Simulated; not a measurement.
# How Mg3Te2 (model structure) absorbs and reflects light

What colour and refractive index does Mg3Te2 (model structure) have at this level of theory? The structure is a model built here, which may or may not match a known phase. It was built so: All Ni replaced by Mg and Se replaced by Te in the R32 structure of Ni3Se2.

Program: an electronic-structure code. Level of theory: DFT, PBE, plane-wave PAW, default files, scalar-relativistic, independent-particle optical response without local fields. Results are calculated unless marked as measured.

### Step 1. Set-up

Symmetry: R32, No. 155, trigonal system. The conventional cell has a = 6.802 Å, b = 6.802 Å, c = 8.189 Å, α = 90.00°, β = 90.00°, γ = 120.00°. Nearest to Te lie 6 Mg at 2.66 to 2.69 Å. Nearest to Mg lie 4 Te at 2.66 to 2.69 Å and 4 Mg at 2.90 to 2.95 Å. All Ni replaced by Mg and Se replaced by Te in the R32 structure of Ni3Se2. Farther neighbours and most contacts between anions are not listed.

### Step 2. Relaxation

Spectra hang on bond lengths, so the cell is first brought to its minimum.

This step: DFT, PBE, plane-wave PAW, default files, scalar-relativistic, relaxation.

The input, input.yaml:

```yaml
crystal:
  lattice:
    - [3.40084506, 1.96347881, 2.72965726]
    - [-3.40084506, 1.96347881, 2.72965726]
    - [0.0, -3.92695762, 2.72965726]
  atoms:
    - { symbol: Te, position: [0.75, 0.75, 0.75] }
    - { symbol: Te, position: [0.25, 0.25, 0.25] }
    - { symbol: Mg, position: [0.25, 0.75, 0.5] }
    - { symbol: Mg, position: [0.75, 0.5, 0.25] }
    - { symbol: Mg, position: [0.5, 0.25, 0.75] }
kpoints:
  mp_grid: { grid: [5, 5, 5] }
scf:
  occupations: { method: fermi_dirac, width: 0.05 }
hamiltonian:
  xc: pbe
  pseudopotentials: { kind: paw }
output:
  forces: true
  stress: true
relax:
  f_tol: 0.02
  max_steps: 50
  cell: {}
```

Run with:

```sh
dft run input.yaml --threads 2 --pin off --max-ram 5120MiB --backend cpu --events-out ev --progress --plain --runs-dir out
```

Numbers of over 12 decimals in the logs are rounded to 6 here.

The program printed:

```text
Engine: dft, aarch64-unknown-linux-gnu
Pseudopotentials: kind: paw
Pseudopotential: Te, paw, valence charge 16, recommended cutoff 420 eV (normal), Te.paw
Pseudopotential: Mg, paw, valence charge 10, recommended cutoff 420 eV (normal), Mg.paw
Functional definition: PBE
  parameter kappa = 0.804
  parameter beta = 0.066725
  exchange = pbe_x(kappa = kappa, mu = beta*pi^2/3)
  correlation = pbe_c(beta = beta)
Crystal: 5 atoms, lattice volume = 109.364 Å³
Basis set: ecut = 420 eV, 2103 PW (Γ), exchange–correlation on 64×64×64 points (8 copies of the dense FFT grid, shifted against one another)
Bands: 38, of which v1, the nominal top of the filled ones, is band 31 counted from 1 (30 counted from 0)
Symmetry: 6 space group operations
Space group: R32 (ITA 155), of the structure as read, at distance tolerance 4.8e-5 Å
k-points: 19 of 125 (time reversal used)
Non-local potential: Te, projectors of the file, l = 0: 2, l = 1: 2, l = 2: 2, l = 3: 2
Non-local potential: Mg, projectors of the file, l = 0: 3, l = 1: 2, l = 2: 1
PAW form: soft (Blöchl's): semilocal exchange-correlation on the pseudo side does not see the compensation charge
PAW one-centre angular grid: Te, 590 points (default); XC on 64 Gauss nodes
PAW one-centre angular grid: Mg, 110 points (default); XC on 64 Gauss nodes
Initial density: superposition of atomic densities (neutral atoms: chi_scale 0, normalization atom), corrected by the library's trained network
Initial wavefunctions: pseudopotential atomic-orbital guess
Functional: x = pbe(κ = 0.804, μ = 0.219515), c = pbe(β = 0.066725)
SCF iter   1: F=—  HF=-19730.559194 eV  |F-HF|=—  |Δ(HF+E_count)|=         —  Δρ=2.42e-3  dr2=1.25e-2  ethr=1.77e-3  ⟨swp⟩=9.2  Hψ=3524  notcnv=0  defer=3
preconditioner: auto → Kerker (q_TF=auto, 2.482 Å⁻¹)  [metal: Δε(μ)=0.044 eV  Ē_g=9.024 eV  σ=0.050 eV  W_gap=0.21  n_scr=26 (ndim 8)  ℏωp=15.1 eV  f_vac=0.000  D(μ)=3.72/eV (n_scr^D=26)]
SCF iter   2: F=—  HF=-19730.556249 eV  |F-HF|=—  |Δ(HF+E_count)|=   2.94e-3  Δρ=1.68e-3  dr2=7.00e-3  ethr=2.02e-5  ⟨swp⟩=2.1  Hψ=1215  notcnv=0  defer=6
SCF iter   3: F=—  HF=-19730.555322 eV  |F-HF|=—  |Δ(HF+E_count)|=   9.27e-4  Δρ=5.50e-4  dr2=4.54e-4  ethr=1.13e-5  ⟨swp⟩=2.0  Hψ=835  notcnv=0  defer=6
SCF iter   4: F=—  HF=-19730.555172 eV  |F-HF|=—  |Δ(HF+E_count)|=   1.50e-4  Δρ=2.55e-4  dr2=7.01e-5  ethr=7.32e-7  ⟨swp⟩=2.6  Hψ=1280  notcnv=0  defer=6
SCF iter   5: F=—  HF=-19730.555333 eV  |F-HF|=—  |Δ(HF+E_count)|=   1.61e-4  Δρ=8.36e-5  dr2=7.83e-6  ethr=1.13e-7  ⟨swp⟩=2.0  Hψ=1302  notcnv=0  defer=6
SCF iter   6: F=—  HF=-19730.555331 eV  |F-HF|=—  |Δ(HF+E_count)|=   1.36e-6  Δρ=2.55e-5  dr2=9.61e-7  ethr=1.26e-8  ⟨swp⟩=2.0  Hψ=1073  notcnv=0  defer=6
SCF iter   7: F=—  HF=-19730.555332 eV  |F-HF|=—  |Δ(HF+E_count)|=   1.54e-7  Δρ=9.57e-6  dr2=2.07e-7  ethr=1.55e-9  ⟨swp⟩=2.1  Hψ=1078  notcnv=0  defer=6
SCF iter   8: F=-19730.555331 eV  HF=-19730.555332 eV  |F-HF|=3.81e-8  |Δ(HF+E_count)|=   2.64e-9  Δρ=4.82e-6  dr2=4.19e-8  ethr=1.61e-10  ⟨swp⟩=4.1  Hψ=2165  notcnv=0
SCF 1 converged in 8 iterations: F = -19730.555331 eV  dr2 = 4.19e-8
  greatest PAW one-centre occupation: 1.000 electrons in one spin orbital (limit 2), on the Mg atom at site 4 (counted from 0), in its partial waves of l = 0
relax step   1: F+E_penalty+E_count = -19730.55533148 eV  Δ(F+E_penalty+E_count) = +0.000e0 eV  max|allowed force component| = 1.739e0 eV/Å  Δτ_max = 0.0000 Å  P = +20.429 GPa  Ω = 109.364 Å³  (8 SCF iters, dr2 threshold 1.00e-7 eV, accepted)
Crystal: 5 atoms, lattice volume = 125.424 Å³
Basis set: ecut = 420 eV, 2505 PW (Γ), exchange–correlation on 64×64×64 points (8 copies of the dense FFT grid, shifted against one another)
Initial density: handed on by an earlier stage of this run
Initial wavefunctions: those handed on with the density
iter 1 solved again at ethr=1.74e-4 eV; its pass at ethr=3.10e-3 eV (dr2=1.08e-1 eV) is discarded
SCF iter   1: F=—  HF=-19732.117804 eV  |F-HF|=—  |Δ(HF+E_count)|=         —  Δρ=5.84e-3  dr2=1.08e-1  ethr=1.74e-4  ⟨swp⟩=1.8  Hψ=4305  notcnv=0
preconditioner: auto → Kerker (q_TF=auto, 2.426 Å⁻¹)  [metal: Δε(μ)=0.068 eV  Ē_g=8.506 eV  σ=0.050 eV  W_gap=0.30  n_scr=26 (ndim 8)  ℏωp=14.1 eV  f_vac=0.003  D(μ)=4.50/eV (n_scr^D=32)]
SCF iter   2: F=—  HF=-19732.094889 eV  |F-HF|=—  |Δ(HF+E_count)|=   2.29e-2  Δρ=3.68e-3  dr2=4.97e-2  ethr=1.74e-4  ⟨swp⟩=2.1  Hψ=836  notcnv=0
SCF iter   3: F=—  HF=-19732.081290 eV  |F-HF|=—  |Δ(HF+E_count)|=   1.36e-2  Δρ=8.05e-4  dr2=2.88e-3  ethr=8.01e-5  ⟨swp⟩=2.2  Hψ=996  notcnv=0
SCF iter   4: F=—  HF=-19732.080701 eV  |F-HF|=—  |Δ(HF+E_count)|=   5.89e-4  Δρ=3.69e-4  dr2=4.68e-4  ethr=4.64e-6  ⟨swp⟩=2.1  Hψ=922  notcnv=0
SCF iter   5: F=—  HF=-19732.080955 eV  |F-HF|=—  |Δ(HF+E_count)|=   2.54e-4  Δρ=1.01e-4  dr2=2.37e-5  ethr=7.55e-7  ⟨swp⟩=2.0  Hψ=928  notcnv=0
SCF iter   6: F=—  HF=-19732.080965 eV  |F-HF|=—  |Δ(HF+E_count)|=   9.52e-6  Δρ=2.76e-5  dr2=1.76e-6  ethr=3.83e-8  ⟨swp⟩=2.0  Hψ=1055  notcnv=0
SCF iter   7: F=-19732.080966 eV  HF=-19732.080966 eV  |F-HF|=2.12e-9  |Δ(HF+E_count)|=   8.37e-7  Δρ=8.45e-6  dr2=1.16e-7  ethr=8.06e-10  ⟨swp⟩=5.0  Hψ=2570  notcnv=0
SCF 2 converged in 7 iterations: F = -19732.080966 eV  dr2 = 1.16e-7
relax step   2: F+E_penalty+E_count = -19732.08096558 eV  Δ(F+E_penalty+E_count) = -1.526e0 eV  max|allowed force component| = 2.731e-1 eV/Å  Δτ_max = 0.0790 Å  P = +8.493 GPa  Ω = 125.424 Å³  energy of the carried Pulay correction = -1.852e-3 eV  (7 SCF iters, dr2 threshold 5.00e-7 eV, accepted)
Crystal: 5 atoms, lattice volume = 140.637 Å³
Basis set: ecut = 420 eV, 2777 PW (Γ), exchange–correlation on 64×64×64 points (8 copies of the dense FFT grid, shifted against one another)
iter 1 solved again at ethr=1.48e-4 eV; its pass at ethr=3.10e-3 eV (dr2=9.20e-2 eV) is discarded
SCF iter   1: F=—  HF=-19732.621656 eV  |F-HF|=—  |Δ(HF+E_count)|=         —  Δρ=5.03e-3  dr2=9.29e-2  ethr=1.48e-4  ⟨swp⟩=1.8  Hψ=4124  notcnv=0
preconditioner: auto → LDOS  [metal: Δε(μ)=0.025 eV  Ē_g=8.099 eV  σ=0.050 eV  W_gap=0.12  n_scr=26 (ndim 8)  ℏωp=13.3 eV  f_vac=0.016  D(μ)=5.03/eV (n_scr^D=32)  β→1.0]
SCF iter   2: F=—  HF=-19732.600747 eV  |F-HF|=—  |Δ(HF+E_count)|=   2.09e-2  Δρ=4.21e-3  dr2=3.43e-2  ethr=1.48e-4  ⟨swp⟩=3.2  Hψ=1331  notcnv=0
SCF iter   3: F=—  HF=-19732.592485 eV  |F-HF|=—  |Δ(HF+E_count)|=   8.26e-3  Δρ=1.14e-3  dr2=3.55e-3  ethr=5.53e-5  ⟨swp⟩=2.1  Hψ=1218  notcnv=0
SCF iter   4: F=—  HF=-19732.591843 eV  |F-HF|=—  |Δ(HF+E_count)|=   6.42e-4  Δρ=3.39e-4  dr2=4.17e-4  ethr=5.73e-6  ⟨swp⟩=2.0  Hψ=1086  notcnv=0
SCF iter   5: F=—  HF=-19732.591877 eV  |F-HF|=—  |Δ(HF+E_count)|=   3.35e-5  Δρ=1.06e-4  dr2=2.28e-5  ethr=6.73e-7  ⟨swp⟩=2.7  Hψ=1175  notcnv=0
SCF iter   6: F=—  HF=-19732.591883 eV  |F-HF|=—  |Δ(HF+E_count)|=   6.06e-6  Δρ=2.51e-5  dr2=9.49e-7  ethr=3.67e-8  ⟨swp⟩=2.3  Hψ=1156  notcnv=0
SCF iter   7: F=-19732.591883 eV  HF=-19732.591883 eV  |F-HF|=4.48e-8  |Δ(HF+E_count)|=   4.11e-7  Δρ=7.51e-6  dr2=6.73e-8  ethr=8.06e-10  ⟨swp⟩=5.0  Hψ=2712  notcnv=0
SCF 3 converged in 7 iterations: F = -19732.591883 eV  dr2 = 6.73e-8
  greatest PAW one-centre occupation: 1.000 electrons in one spin orbital (limit 2), on the Mg atom at site 3 (counted from 0), in its partial waves of l = 0
relax step   3: F+E_penalty+E_count = -19732.59188336 eV  Δ(F+E_penalty+E_count) = -5.109e-1 eV  max|allowed force component| = 7.807e-2 eV/Å  Δτ_max = 0.0604 Å  P = +3.093 GPa  Ω = 140.637 Å³  energy of the carried Pulay correction = -3.389e-3 eV  (7 SCF iters, dr2 threshold 5.00e-7 eV, accepted)
[... from here on, the SCF cycles and remarks between the steps are left out ...]
relax step   4: F+E_penalty+E_count = -19732.71407305 eV  Δ(F+E_penalty+E_count) = -1.222e-1 eV  max|allowed force component| = 3.541e-2 eV/Å  Δτ_max = 0.0739 Å  P = +0.521 GPa  Ω = 152.039 Å³  energy of the carried Pulay correction = -4.425e-3 eV  (6 SCF iters, dr2 threshold 5.00e-7 eV, accepted)
relax step   5: F+E_penalty+E_count = -19732.72001873 eV  Δ(F+E_penalty+E_count) = -5.946e-3 eV  max|allowed force component| = 1.994e-2 eV/Å  Δτ_max = 0.0206 Å  P = -0.012 GPa  Ω = 154.763 Å³  energy of the carried Pulay correction = -4.660e-3 eV  (6 SCF iters, dr2 threshold 5.00e-7 eV, accepted)
relax step   6: F+E_penalty+E_count = -19732.72075356 eV  Δ(F+E_penalty+E_count) = -7.348e-4 eV  max|allowed force component| = 3.735e-2 eV/Å  Δτ_max = 0.0182 Å  P = +0.055 GPa  Ω = 154.677 Å³  energy of the carried Pulay correction = -4.652e-3 eV  (6 SCF iters, dr2 threshold 7.28e-8 eV, accepted)
relax step   7: F+E_penalty+E_count = -19732.72120896 eV  Δ(F+E_penalty+E_count) = -4.554e-4 eV  max|allowed force component| = 9.607e-3 eV/Å  Δτ_max = 0.0112 Å  P = -0.021 GPa  Ω = 154.647 Å³  energy of the carried Pulay correction = -4.650e-3 eV  (5 SCF iters, dr2 threshold 8.72e-8 eV, accepted)
relax step   8: F+E_penalty+E_count = -19732.75385744 eV  Δ(F+E_penalty+E_count) = -3.265e-2 eV  max|allowed force component| = 1.084e-2 eV/Å  Δτ_max = 0.0000 Å  P = +0.413 GPa  Ω = 154.647 Å³  stress off target by 7.01e-1 GPa  SCF on the basis re-selected at this cell (its energy is not comparable with the rows above)  (8 SCF iters)
relax step   9: F+E_penalty+E_count = -19732.76471374 eV  Δ(F+E_penalty+E_count) = -1.086e-2 eV  max|allowed force component| = 1.697e-3 eV/Å  Δτ_max = 0.0365 Å  P = +0.169 GPa  Ω = 156.796 Å³  energy of the carried Pulay correction = -1.563e-4 eV  (5 SCF iters, dr2 threshold 5.00e-7 eV, accepted)
relax step  10: F+E_penalty+E_count = -19732.77183967 eV  Δ(F+E_penalty+E_count) = -7.126e-3 eV  max|allowed force component| = 2.087e-2 eV/Å  Δτ_max = 0.0592 Å  P = -0.004 GPa  Ω = 158.938 Å³  energy of the carried Pulay correction = -3.186e-4 eV  (5 SCF iters, dr2 threshold 4.19e-7 eV, accepted)
relax step  11: F+E_penalty+E_count = -19732.77206720 eV  Δ(F+E_penalty+E_count) = -2.275e-4 eV  max|allowed force component| = 8.049e-4 eV/Å  Δτ_max = 0.0077 Å  P = -0.011 GPa  Ω = 158.803 Å³  energy of the carried Pulay correction = -3.082e-4 eV  (5 SCF iters, dr2 threshold 2.72e-8 eV, accepted)
Basis set: ecut = 420 eV, 3065 PW (Γ), exchange–correlation on 80×80×80 points (8 copies of the dense FFT grid, shifted against one another)
iter 1 solved again at ethr=6.60e-8 eV; its pass at ethr=3.10e-3 eV (dr2=4.09e-5 eV) is discarded
SCF iter   1: F=—  HF=-19732.771228 eV  |F-HF|=—  |Δ(HF+E_count)|=         —  Δρ=1.75e-4  dr2=1.30e-6  ethr=6.60e-8  ⟨swp⟩=4.1  Hψ=5456  notcnv=0
preconditioner: auto → LDOS  [metal: Δε(μ)=0.014 eV  Ē_g=7.689 eV  σ=0.050 eV  W_gap=0.07  n_scr=32 (ndim 8)  ℏωp=12.5 eV  f_vac=0.061  D(μ)=4.12/eV (n_scr^D=26)  β→1.0]
SCF iter   2: F=—  HF=-19732.772387 eV  |F-HF|=—  |Δ(HF+E_count)|=   1.16e-3  Δρ=6.49e-6  dr2=1.54e-7  ethr=2.10e-9  ⟨swp⟩=2.4  Hψ=1111  notcnv=0
SCF iter   3: F=—  HF=-19732.772387 eV  |F-HF|=—  |Δ(HF+E_count)|=   3.10e-8  Δρ=3.13e-6  dr2=3.56e-8  ethr=2.49e-10  ⟨swp⟩=2.0  Hψ=1089  notcnv=0
SCF iter   4: F=—  HF=-19732.772387 eV  |F-HF|=—  |Δ(HF+E_count)|=   5.07e-8  Δρ=1.86e-6  dr2=1.20e-8  ethr=5.74e-11  ⟨swp⟩=2.0  Hψ=1089  notcnv=0
SCF iter   5: F=—  HF=-19732.772387 eV  |F-HF|=—  |Δ(HF+E_count)|=   1.63e-9  Δρ=1.03e-6  dr2=1.71e-9  ethr=1.93e-11  ⟨swp⟩=2.0  Hψ=1093  notcnv=0
SCF iter   6: F=—  HF=-19732.772387 eV  |F-HF|=—  |Δ(HF+E_count)|=  6.00e-10  Δρ=1.91e-7  dr2=8.32e-11  ethr=2.77e-12  ⟨swp⟩=2.0  Hψ=1084  notcnv=0
SCF iter   7: F=-19732.772387 eV  HF=-19732.772387 eV  |F-HF|=3.64e-12  |Δ(HF+E_count)|=  6.91e-11  Δρ=4.08e-8  dr2=5.74e-12  ethr=1.00e-12  ⟨swp⟩=5.0  Hψ=2474  notcnv=0
SCF 12 converged in 7 iterations: F = -19732.772387 eV  dr2 = 5.74e-12
relax step  12: F+E_penalty+E_count = -19732.77238741 eV  Δ(F+E_penalty+E_count) = -3.202e-4 eV  max|allowed force component| = 8.504e-4 eV/Å  Δτ_max = 0.0000 Å  P = -0.013 GPa  Ω = 158.803 Å³  stress off target by 1.76e-2 GPa  SCF on the basis re-selected at this cell (its energy is not comparable with the rows above)  (7 SCF iters)
basis re-selected at this cell: Δ(F+E_penalty+E_count) = -3.202e-4 eV, ΔP = -0.001 GPa vs the last step (what re-selecting the basis moved, of the pressure what is left beyond the Pulay correction that the steps carried, after the strain that the cell walked since its last selection, with what the two solves' SCF thresholds leave and, on support functions, any second-order correction that the steps lacked; it is no measure of the basis error at this ecutwfc). The dense FFT grid was sized anew with the basis: this SCF ran on 40×40×40 points, the steps before it on 36×36×36, so part of this shift can come from that change (see relax.cell in the input reference). [rest of the remark cut]
SCF converged after 7 iterations
Free energy (F): -19732.772387 eV
Harris-Foulkes:  -19732.772387 eV  (|F-HF|=3.64e-12)
Internal energy: -19732.739401 eV  (E = F + TS)
E sigma→0 (E₀):  -19732.755894 eV
Entropy (-TS):   -0.032987 eV (-6.597 meV/atom)
Fermi energy:    6.665892 eV
--- Per-component energies (eV) ---
  E_band       = -1701.421479
  E_kinetic    = 585.525726
  E_local      = -8328.176502  (includes V_loc(G=0)·N_el)
  E_nonlocal   = -331.929746
  E_hartree    = 3770.005276
  E_xc         = -333.301110
  E_vxc        = -317.603569  (∫ρ·V_xc dr)
  E_paw        = -10204.516386  (= ΣΔE_a)
  E_vpaw       = -849.247464  (= ΣTr[D̂ρ^β])
  E_aug_tail   = -0.000389  (compensation charges beyond the density's cutoff)
  E_ewald      = -4890.346268
  E_smearing   = -0.032987  (= −TS)
  E_closure    = 0.000000  (closes the sum)
  Σ components = -19732.772387   (vs F -19732.772387, Δ=0.00e0)
--- Forces (eV/Å), atoms counted from 1 ---
  atom   1  Te     0.00000000     0.00000000    -0.00085036
  atom   2  Te     0.00000000     0.00000000     0.00085036
  atom   3  Mg     0.00014446    -0.00000000     0.00000000
  atom   4  Mg    -0.00007223    -0.00012510     0.00000000
  atom   5  Mg    -0.00007223     0.00012510     0.00000000
  max |Σ_I F_I| component: 3.41e-16 eV/Å
--- Stress (GPa, compression-positive) ---
       -0.017598       0.000000       0.000000
        0.000000      -0.017598       0.000000
        0.000000       0.000000      -0.002403
  P = ⅓ Tr σ = -0.0125 GPa (-0.125 kbar)
--- Relaxed structure (10 steps of the walk, 10 accepted, 2 SCFs on fresh bases) ---
  F+E_penalty+E_count = -19732.77238741 eV   max|allowed force component| = 8.504e-4 eV/Å   (the final SCF, on the basis selected at the relaxed cell)
  cell:  # Å, volume = 158.8035 Å³
    - [3.679260, 2.124222, 3.386480]
    - [-3.679260, 2.124222, 3.386480]
    - [0, -4.248443, 3.386480]
  atoms:
    - { symbol: Te, position: [0.729130, 0.729130, 0.729130] }
    - { symbol: Te, position: [0.270870, 0.270870, 0.270870] }
    - { symbol: Mg, position: [0.235144, 0.764856, 0.500000] }
    - { symbol: Mg, position: [0.764856, 0.500000, 0.235144] }
    - { symbol: Mg, position: [0.500000, 0.235144, 0.764856] }
```

Elapsed: 41 s, on 2 threads of Arm Neoverse V2, shared host; peak memory 0.4 GiB.

The steps of the relaxation:

| step | energy less that of the first step (eV) | largest force component (eV/Å) | pressure (GPa) | volume (Å³) |
| --- | --- | --- | --- | --- |
| 1 | 0.0000 | 1.7395 | 20.43 | 109.36 |
| 2 | -1.5256 | 0.2731 | 8.49 | 125.42 |
| 3 | -2.0366 | 0.0781 | 3.09 | 140.64 |
| 4 | -2.1587 | 0.0354 | 0.52 | 152.04 |
| 5 | -2.1647 | 0.0199 | -0.01 | 154.76 |
| 6 | -2.1654 | 0.0373 | 0.06 | 154.68 |
| 7 | -2.1659 | 0.0096 | -0.02 | 154.65 |
| 8* | -2.1985 | 0.0108 | 0.41 | 154.65 |
| 9 | -2.2094 | 0.0017 | 0.17 | 156.80 |
| 10 | -2.2165 | 0.0209 | 0.00 | 158.94 |
| 11 | -2.2167 | 0.0008 | -0.01 | 158.80 |
| 12* | -2.2171 | 0.0008 | -0.01 | 158.80 |

Relaxation steps marked * repeat the geometry before them on a plane-wave basis chosen anew for their cell, so energy and pressure can jump there.

Forces are held to the 6 operations that the run works with; a distortion that breaks them can't arise in this run.

| cell as run | before | after | change |
| --- | --- | --- | --- |
| a (Å) | 4.782 | 5.433 | +13.6 % |
| b (Å) | 4.782 | 5.433 | +13.6 % |
| c (Å) | 4.782 | 5.433 | +13.6 % |
| α (°) | 90.65 | 85.25 | -6.0 % |
| β (°) | 90.65 | 85.25 | -6.0 % |
| γ (°) | 90.65 | 85.25 | -6.0 % |
| volume (Å³/atom) | 21.87 | 31.76 | +45.2 % |

The atoms that moved most (Å, as changes of fractional coordinates times the final cell):

| atom | dx | dy | dz | length |
| --- | --- | --- | --- | --- |
| Te1 | 0.000 | 0.000 | -0.212 | 0.212 |
| Te2 | 0.000 | 0.000 | 0.212 | 0.212 |
| Mg5 | 0.055 | -0.095 | 0.000 | 0.109 |
| Mg4 | 0.055 | 0.095 | 0.000 | 0.109 |
| Mg3 | -0.109 | 0.000 | 0.000 | 0.109 |

Final coordinates:

```xyz
5
Lattice="3.6793 2.1242 3.3865 -3.6793 2.1242 3.3865 0.0000 -4.2484 3.3865" Properties=species:S:1:pos:R:3 pbc="T T T"
Te    0.0000    0.0000    7.4076
Te    0.0000    0.0000    2.7519
Mg   -1.9490    0.0000    5.0797
Mg    0.9745    1.6878    5.0797
Mg    0.9745   -1.6878    5.0797
```

The relaxation ends with a largest force component of 8.5e-4 eV/Å and a pressure of -0.01 GPa.

(Part 1 of 2 ends here.)

[Logs are printed without paths, hosts, clocks, repeated set-up lines and the standing remarks that a program may print on its own settings, such as how far it seeks lower states.]

[Hosts, paths, dates, database ids (printed as entryN), source tags and the programs' standing remarks are cut or masked in the printed files.]
